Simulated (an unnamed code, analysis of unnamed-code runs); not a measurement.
# Vibrations at H_Cl in NaCl (Fm-3m)

Which modes are local to H_Cl in NaCl (Fm-3m), and how do they shift with mass?

Main program and level: unnamed code; plane-wave PAW DFT, PBE; finite-displacement force constants among the atoms nearest to a defect, the others at rest.

### Step 1. Starting point

The cell holds 64 atoms: 32 Na, 31 Cl and 1 H. Its edges and angles: a = 11.386 Å, b = 11.386 Å, c = 11.386 Å, α = 90.0°, β = 90.0°, γ = 90.0°. It derives from NaCl (space group Fm-3m). Nearest the centre at fractional (0.250, 0.500, 0.500): H31 at 0.01 Å, Na28 at 2.71 Å, Na19 at 2.72 Å, Na57 at 2.72 Å, Na25 at 2.72 Å, Na27 at 2.73 Å, Na12 at 2.74 Å, Cl24 at 3.99 Å.

The cell's shortest repeat is 11.4 Å.

### Step 2. Vibrational modes, charge 0

Displacing only the atoms next to the defect is far cheaper than the whole cell and serves for modes that stay there; each atom costs up to six self-consistent solves.

The 7 atoms nearest to the defect's light atom are displaced in turn, the others stay at rest.

File phon.q0/input.yaml:

```yaml
crystal:
  lattice:
    - [11.38634048, 0.0, 0.0]
    - [0.0, 11.38634048, 0.0]
    - [0.0, 0.0, 11.38634048]
  atoms:
    - { symbol: Na, position: [0.00020956445, -0.00038927191, 0.00032446957] }
    - { symbol: Na, position: [-0.0001299745, 0.2495495074, 0.25024834656] }
    - { symbol: Na, position: [0.24995510276, -0.00050542478, 0.25209686732] }
    - { symbol: Na, position: [0.24992723934, 0.25137403079, 0.00032340202] }
    - { symbol: Cl, position: [2.757842e-05, -0.00038811567, 0.2504086421] }
    - { symbol: Cl, position: [1.781539e-05, 0.24968182072, 0.00032319375] }
    - { symbol: Cl, position: [0.24994626022, -0.00039286305, 0.00033132931] }
    - { symbol: Cl, position: [0.24993551507, 0.251348933, 0.25215470982] }
    - { symbol: Na, position: [0.00172695083, -0.00049603755, 0.50032956047] }
    - { symbol: Na, position: [-0.00014473506, 0.24954088594, 0.75038053198] }
    - { symbol: Na, position: [0.24994748115, -0.00049138034, 0.74855096237] }
    - { symbol: Na, position: [0.24993004953, 0.25964723147, 0.50033890204] }
    - { symbol: Cl, position: [2.502417e-05, -0.00040297684, 0.75024524763] }
    - { symbol: Cl, position: [0.00174678891, 0.25134560401, 0.50032392887] }
    - { symbol: Cl, position: [0.24994265406, -0.00054860378, 0.50032760593] }
    - { symbol: Cl, position: [0.2499286373, 0.25133669675, 0.74851277929] }
    - { symbol: Na, position: [0.0017151046, 0.49960534239, 0.00033484777] }
    - { symbol: Na, position: [-0.00012699941, 0.74966966985, 0.25029151564] }
    - { symbol: Na, position: [0.24991661526, 0.49961716753, 0.26122751692] }
    - { symbol: Na, position: [0.24991044828, 0.74777795048, 0.00033931486] }
    - { symbol: Cl, position: [0.00169108353, 0.49959718644, 0.25209482707] }
    - { symbol: Cl, position: [-3.59261e-06, 0.7495330591, 0.00034605348] }
    - { symbol: Cl, position: [0.24992278189, 0.49956688191, 0.00033246032] }
    - { symbol: Cl, position: [0.2499301992, 0.74782075182, 0.25205737787] }
    - { symbol: Na, position: [0.01082211572, 0.49962948093, 0.50034743032] }
    - { symbol: Na, position: [-0.00012461554, 0.74965000952, 0.75040436582] }
    - { symbol: Na, position: [0.24992625526, 0.49961492069, 0.73935635525] }
    - { symbol: Na, position: [0.2499344358, 0.73798257302, 0.50035347359] }
    - { symbol: Cl, position: [0.00167038355, 0.49959836535, 0.74859279911] }
    - { symbol: Cl, position: [0.00163021548, 0.74783337779, 0.50034208254] }
    - { symbol: H, position: [0.2498723184, 0.50037792708, 0.50042281458] }
    - { symbol: Cl, position: [0.249932672, 0.74782736861, 0.74863334928] }
    - { symbol: Na, position: [0.4996904827, -0.00040916277, 0.00033663407] }
    - { symbol: Na, position: [0.49999416081, 0.24953471243, 0.25028780684] }
    - { symbol: Na, position: [0.7499506445, -0.00039645066, 0.25059722572] }
    - { symbol: Na, position: [0.74991938142, 0.24990215827, 0.00033767128] }
    - { symbol: Cl, position: [0.49986566402, -0.00039452361, 0.25043116659] }
    - { symbol: Cl, position: [0.49983587626, 0.249683204, 0.00034689851] }
    - { symbol: Cl, position: [0.74993758556, -0.00036439128, 0.00033675655] }
    - { symbol: Cl, position: [0.74993063633, 0.24969285799, 0.25042460274] }
    - { symbol: Na, position: [0.49816594962, -0.00047738049, 0.50035039209] }
    - { symbol: Na, position: [0.50000411485, 0.2495479826, 0.75042123846] }
    - { symbol: Na, position: [0.74994700614, -0.00039760825, 0.75006646696] }
    - { symbol: Na, position: [0.74994554166, 0.25137706906, 0.50031932171] }
    - { symbol: Cl, position: [0.49986232173, -0.00039289098, 0.75025601345] }
    - { symbol: Cl, position: [0.49812449728, 0.25135080436, 0.50035211628] }
    - { symbol: Cl, position: [0.74995175918, -0.00038444093, 0.50033315367] }
    - { symbol: Cl, position: [0.7499362172, 0.24968264261, 0.75024484175] }
    - { symbol: Na, position: [0.49811312213, 0.49961481543, 0.00036615402] }
    - { symbol: Na, position: [0.49999011737, 0.74965375493, 0.25031840393] }
    - { symbol: Na, position: [0.74993621279, 0.49961951855, 0.25213731611] }
    - { symbol: Na, position: [0.74992178688, 0.74934942659, 0.00035149612] }
    - { symbol: Cl, position: [0.49815644321, 0.49959097687, 0.25213632642] }
    - { symbol: Cl, position: [0.4998467017, 0.74952634528, 0.00036844497] }
    - { symbol: Cl, position: [0.74991172915, 0.49960439685, 0.00035684131] }
    - { symbol: Cl, position: [0.74993094814, 0.74953061558, 0.2504185399] }
    - { symbol: Na, position: [0.48910875368, 0.49962462542, 0.50037742528] }
    - { symbol: Na, position: [0.49997133868, 0.74965496609, 0.7504246616] }
    - { symbol: Na, position: [0.74992463192, 0.49960981362, 0.74856818673] }
    - { symbol: Na, position: [0.74993190928, 0.74780455036, 0.50036586367] }
    - { symbol: Cl, position: [0.49817592952, 0.49959259418, 0.74859835402] }
    - { symbol: Cl, position: [0.49823905, 0.74783174425, 0.50035737571] }
    - { symbol: Cl, position: [0.74994377532, 0.4995809869, 0.50035040214] }
    - { symbol: Cl, position: [0.74992173552, 0.74953419265, 0.75029046495] }
  host:
    repeats: [2, 2, 2]
    atoms:
      - { symbol: Na, position: [0.0, 0.0, 0.0] }
      - { symbol: Na, position: [0.0, 0.5, 0.5] }
      # ... 6 more atoms of the perfect host
basis:
  ecutwfc: 420
  xc_grid: 2
hamiltonian:
  xc: pbe
kpoints:
  mp_grid: { grid: [1, 1, 1] }
scf:
  occupations: { method: fermi_dirac, width: 0.01 }
  max_iter: 60
output: {}
checkpoint:
  read: "../q0.relax_smeared.run"
  write: "../phon.q0.run"
  compress: false
  write_wavefunctions: false
  write_every: 100000
phonons:
  supercell: [1, 1, 1]
  displaced_sites: [11, 18, 24, 26, 27, 30, 56]
```

Started as:

```bash
dft run input.yaml --threads 4 --pin off --max-ram 14131MiB --backend cpu --events-out ev --progress --plain --runs-dir out
```

Numbers of over 12 decimals in the logs are rounded to 6 here.

The program printed:

```text
[... repeated set-up lines and file paths are left out, and long positions are rounded to six places ...]
Engine: dft, aarch64-unknown-linux-gnu
Pseudopotentials: kind: paw
Pseudopotential: Na, paw, valence charge 9, recommended cutoff 420 eV (normal), Na.paw
Pseudopotential: Cl, paw, valence charge 7, recommended cutoff 420 eV (normal), Cl.paw
Pseudopotential: H, paw, valence charge 1, recommended cutoff 420 eV (normal), H.paw
Functional definition: PBE
  parameter kappa = 0.804
  parameter beta = 0.066725
  exchange = pbe_x(kappa = kappa, mu = beta*pi^2/3)
  correlation = pbe_c(beta = beta)
Crystal: 64 atoms, lattice volume = 1476.225 Å³
Basis set: ecut = 420 eV, 28887 PW (Γ), exchange–correlation on 160×160×160 points (8 copies of the dense FFT grid, shifted against one another)
Bands: 317, of which v1, the nominal top of the filled ones, is band 253 counted from 1 (252 counted from 0)
Symmetry: 1 space group operations
k-points: 1
Non-local potential: Na, projectors of the file, l = 0: 3, l = 1: 2, l = 2: 1
Non-local potential: Cl, projectors of the file, l = 0: 2, l = 1: 2, l = 2: 2
Non-local potential: H, projectors of the file, l = 0: 2, l = 1: 1
PAW form: soft (Blöchl's): semilocal exchange-correlation on the pseudo side does not see the compensation charge
PAW one-centre angular grid: Na, 110 points (default); XC on 64 Gauss nodes
PAW one-centre angular grid: Cl, 110 points (default); XC on 64 Gauss nodes
PAW one-centre angular grid: H, 110 points (default); XC on 64 Gauss nodes
Initial density: read from a saved state, or passed on in memory by an earlier SCF of this step, an earlier step, the calling program or the single point that the run made first
Stability of the state it starts from, as read at its close in the unpolarized treatment: not read negative (Ritz values of 1 − χ₀K, real part plus size of imaginary part, from 1.0 to 1.3, by its mixing steps under no symmetry)
Initial wavefunctions: those read from a saved state, or passed on in memory by an earlier step or the calling program
Functional: x = pbe(κ = 0.804, μ = 0.219515), c = pbe(β = 0.066725)
iter 1 solved again at ethr=3.36e-12 eV; its pass at ethr=3.10e-3 eV (dr2=1.70e-8 eV) is discarded
SCF iter   1: F=—  HF=-81158.525369 eV  |F-HF|=—  |Δ(HF+E_count)|=         —  Δρ=1.07e-6  dr2=1.70e-8  ethr=3.36e-12  ⟨swp⟩=2.0  Hψ=882  notcnv=0
preconditioner: auto → Resta (q_TF=auto, 2.282 Å⁻¹)  ε∞=2.6  [insulator: Δε(μ)=3.841 eV  Ē_g=12.098 eV  σ=0.010 eV  W_gap=1.00  n_scr=304 (ndim 8)  ℏωp=15.3 eV  f_vac=0.037  D(μ)=0.00/eV (n_scr^D=0)  ε∞_Penn≈2.6]
SCF iter   2: F=—  HF=-81158.525369 eV  |F-HF|=—  |Δ(HF+E_count)|=   6.64e-9  Δρ=5.18e-7  dr2=4.35e-9  ethr=3.35e-12  ⟨swp⟩=2.0  Hψ=411  notcnv=0
SCF iter   3: F=—  HF=-81158.525369 eV  |F-HF|=—  |Δ(HF+E_count)|=   5.34e-9  Δρ=1.42e-7  dr2=4.58e-10  ethr=1.00e-12  ⟨swp⟩=2.0  Hψ=535  notcnv=0
SCF iter   4: F=-81158.525369 eV  HF=-81158.525369 eV  |F-HF|=1.46e-11  |Δ(HF+E_count)|=  6.69e-10  Δρ=2.00e-8  dr2=5.30e-12  ethr=1.00e-12  ⟨swp⟩=3.0  Hψ=1199  notcnv=0
SCF 1 converged in 4 iterations: F = -81158.525369 eV  dr2 = 5.30e-12
[...]
eigensolver tolerance schedule calibrated: the retry pair's looser diagonalisation under-reported the residual by θ = 0.64 (0.10/decade); [...]
[...]
SCF 2 converged in 8 iterations: F = -81158.525367 eV  dr2 = 1.21e-12
[...]
SCF 3 converged in 10 iterations: F = -81158.525366 eV  dr2 = 1.65e-13
[...]
eigensolver tolerance schedule calibrated: the retry pair's looser diagonalisation under-reported the residual by θ = 0.62 (0.10/decade); [...]
[...]
SCF 4 converged in 7 iterations: F = -81158.525361 eV  dr2 = 6.10e-12
[...]
SCF 5 converged in 10 iterations: F = -81158.525363 eV  dr2 = 1.16e-13
[...]
eigensolver tolerance schedule calibrated: the retry pair's looser diagonalisation under-reported the residual by θ = 0.63 (0.10/decade); [...]
[...]
eigensolver tolerance schedule calibrated: the retry pair's looser diagonalisation under-reported the residual by θ = 0.62 (0.10/decade); [...]
[...]
eigensolver tolerance schedule calibrated: the retry pair's looser diagonalisation under-reported the residual by θ = 0.63 (0.10/decade); [...]
[...]
SCF 39 converged in 10 iterations: F = -81158.525367 eV  dr2 = 1.41e-13
[...]
eigensolver tolerance schedule calibrated: the retry pair's looser diagonalisation under-reported the residual by θ = 0.62 (0.10/decade); [...]
[...]
SCF 40 converged in 7 iterations: F = -81158.525361 eV  dr2 = 6.08e-12
[...]
SCF 41 converged in 10 iterations: F = -81158.525363 eV  dr2 = 1.43e-13
[...]
eigensolver tolerance schedule calibrated: the retry pair's looser diagonalisation under-reported the residual by θ = 0.62 (0.10/decade); [...]
[...]
SCF 42 converged in 7 iterations: F = -81158.525362 eV  dr2 = 6.08e-12
[...]
SCF 43 converged in 10 iterations: F = -81158.525363 eV  dr2 = 1.21e-13
SCF converged after 4 iterations
Free energy (F): -81158.525369 eV
Harris-Foulkes:  -81158.525369 eV  (|F-HF|=1.46e-11)
Internal energy: -81158.525369 eV  (E = F + TS)
E sigma→0 (E₀):  -81158.525369 eV
Fermi energy:    3.955840 eV
--- Per-component energies (eV) ---
  E_band       = -7657.862551
  E_kinetic    = 8898.715438
  E_local      = -49467.813260  (includes V_loc(G=0)·N_el)
  E_nonlocal   = 4565.277614
  E_hartree    = 17478.542768
  E_xc         = -4602.970764
  E_vxc        = -5430.023482  (∫ρ·V_xc dr)
  E_paw        = -28862.253551  (= ΣΔE_a)
  E_vpaw       = -1181.104881  (= ΣTr[D̂ρ^β])
  E_aug_tail   = 0.000552  (compensation charges beyond the density's cutoff)
  E_ewald      = -29168.024167
  E_smearing   = -0.000000  (= −TS)
  E_closure    = 0.000000  (closes the sum)
  Σ components = -81158.525369   (vs F -81158.525369, Δ=0.00e0)
--- Forces (eV/Å), atoms counted from 1 ---
  atom   1  Na     0.00003933    -0.00014773     0.00006691
  atom   2  Na     0.00003194    -0.00016168     0.00027905
  [... 9 atoms left out ...]
  atom  12  Na     0.00000899     0.00175203    -0.00002180
  [... 6 atoms left out ...]
  atom  19  Na     0.00015635    -0.00025289    -0.00012686
  [... 4 atoms left out ...]
  atom  24  Cl     0.00001348     0.00015171    -0.00010217
  atom  25  Na     0.00018529    -0.00039525     0.00000465
  [... 1 atom left out ...]
  atom  27  Na    -0.00014255    -0.00029627     0.00026646
  atom  28  Na    -0.00008408     0.00134925    -0.00011561
  [... 2 atoms left out ...]
  atom  31  H      0.00021656    -0.00136874    -0.00016959
  [... 21 atoms left out ...]
  atom  53  Cl     0.00032073     0.00000241    -0.00029922
  [... 3 atoms left out ...]
  atom  57  Na    -0.00019304    -0.00032154    -0.00030224
  [... 4 atoms left out ...]
  atom  62  Cl    -0.00011718     0.00010376     0.00012987
  [... 2 atoms left out ...]
  max |Σ_I F_I| component: 3.21e-4 eV/Å
--- Band table (eV) ---
  k-point 0: bands = ["-48.2399", "-48.2361", "-48.2359", "-48.2354", [... 309 left out ...] "10.4336", "10.4336", "10.5252", "10.5253"]
--- Phonons: 42 displaced members + reference (amplitude 0.0025 Å, Σ member SCF iterations 366) ---
  symmetry images taken by strict's conditions (phonons.symmetry_images: auto; settled by no image being taken that strict refuses)
  force constants formed among 7 of 64 sites (Na 11, Na 18, Na 24, Na 26, Na 27, H 30, Na 56); the other 57 at rest. The modes move the named sites alone.
  the frequencies, the zero-point energy and the sums are of the block with the acoustic sum rule laid on its rows. Row sums over every site: 4.1e-3 eV/Å² at the most
  transpose residual: 3.9e-5 eV/Å²
  largest component of a force at the reference: 1.8e-3 eV/Å on a named site, 4.1e-4 eV/Å on a site at rest
  frequencies among the named sites at Γ of the cell (cm⁻¹): 59.72 59.75 59.87 85.70 85.80 137.80 137.82 137.83 149.27 149.41 149.49 150.29 151.15 151.16 151.21 171.90 171.94 171.95 493.72 493.91 494.21
  unstable modes among the named sites: 0
  frequencies as built, with no sum rule (cm⁻¹): 59.50 59.51 59.76 85.55 85.70 137.65 137.66 137.68 149.15 149.26 149.32 150.21 151.01 151.03 151.06 171.78 171.81 171.82 493.73 493.97 494.05
  zero-point energy: 0.236433 eV/cell   skipped modes (ω ≤ 0): 0
  not written: the harmonic force-constant file, the file of eigenvectors (these modes' are written with the force constants), the density of states and the dispersion, which are of every site
```

Wall time 6.4 min (4 threads of Arm Neoverse V2, shared host); peak memory 1.6 GiB; 24 min of CPU time.

In the SCF lines HF is the Harris–Foulkes energy and dr2 the Hartree energy of the density residual, in eV; the loop may stop once dr2 is under the threshold and the program's other checks hold. Hψ counts applications of the Hamiltonian.

Frequencies (cm⁻¹): 60, 60, 60, 86, 86, 138, 138, 138, 149, 149, 149, 150, 151, 151, 151, 172, 172, 172, 494, 494, 494.

The highest modes, neighbours within 0.3 cm⁻¹ together, with the atoms that hold the largest share of the mass-weighted motion:

| mode (cm⁻¹) | modes | mostly on | share |
| --- | --- | --- | --- |
| 494 | 3 | H31 | 0.97 |
| 172 | 3 | 6 Na atoms | 1.00 |
| 151 | 3 | 6 Na atoms | 1.00 |
| 150 | 1 | 6 Na atoms | 1.00 |

Displacements in the mode at 494 cm⁻¹ (one member of the set), the longest set to 1:

| atom | x | y | z |
| --- | --- | --- | --- |
| H31 | 0.07 | -0.08 | 0.99 |

The same force constants with one atom's mass changed (harmonic; one of equivalent atoms and modes; a selection: the three modes with most weight on each atom were tried, and rows pass where the shift fits the atom's share). 0.113 u is the muon, whose zero-point motion makes the harmonic value poor.

| atom | mass (u) | new mass (u) | mode (cm⁻¹) | with the new mass (cm⁻¹) | old over new |
| --- | --- | --- | --- | --- | --- |
| H31 | 1.008 | 0.113 | 494 | 1457 | 0.339 |
| H31 | 1.008 | 0.113 | 494 | 1456 | 0.339 |
| H31 | 1.008 | 2.014 | 494 | 354 | 1.394 |
| H31 | 1.008 | 3.016 | 494 | 294 | 1.680 |

### Step 3. Results

```json
{"atoms displaced": "7", "highest modes": "494 (3 modes), 172 (3 modes), 151 (3 modes), 150 cm⁻¹", "highest mode lies on": "H31, share 0.97"}
```

**Reading.** The highest mode among the displaced atoms lies at 494 cm⁻¹, with a share of 0.97 on H31. More than 3 % above the host's highest zone-centre mode (246 cm⁻¹, from a linear-response run of the host's unit cell, which may be at another functional or a lower cutoff, so it is good to some per cent) lie 494 cm⁻¹ (3 modes, H31). A mode above the host's spectrum can't spread into the crystal, and holding atoms can only lower the highest mode, so that one is local unless the host has higher modes off the zone centre. In the relaxed cell the nearest neighbours of H31 are Na28 at 2.71 Å, Na27 at 2.72 Å and Na25 at 2.72 Å. Whether the electrons beyond those of H⁺ bind to the hydrogen or fill the cell's lowest conduction state wasn't tested here; in the second case these are the modes of H⁺ beside free electrons. Deuterium moves the 494 cm⁻¹ mode to 354 cm⁻¹, a ratio of 1.394 against √2 = 1.414 for a hydrogen on a fixed wall. Limits: harmonic modes at zero temperature, the far atoms held, one cell of 64 atoms sampled at the zone centre, and PBE's own bond lengths, which move frequencies by a few per cent.

[Logs are printed without paths, hosts, clocks, repeated set-up lines and the standing remarks that a program may print on its own settings, such as how far it seeks lower states.]

[Hosts, paths, dates, database ids (printed as entryN), source tags and the programs' standing remarks are cut or masked in the printed files.]

[For some hosts the program warned that the k-mesh of the response run may be too coarse for force constants and the static dielectric constant; such warnings are not shown here.]
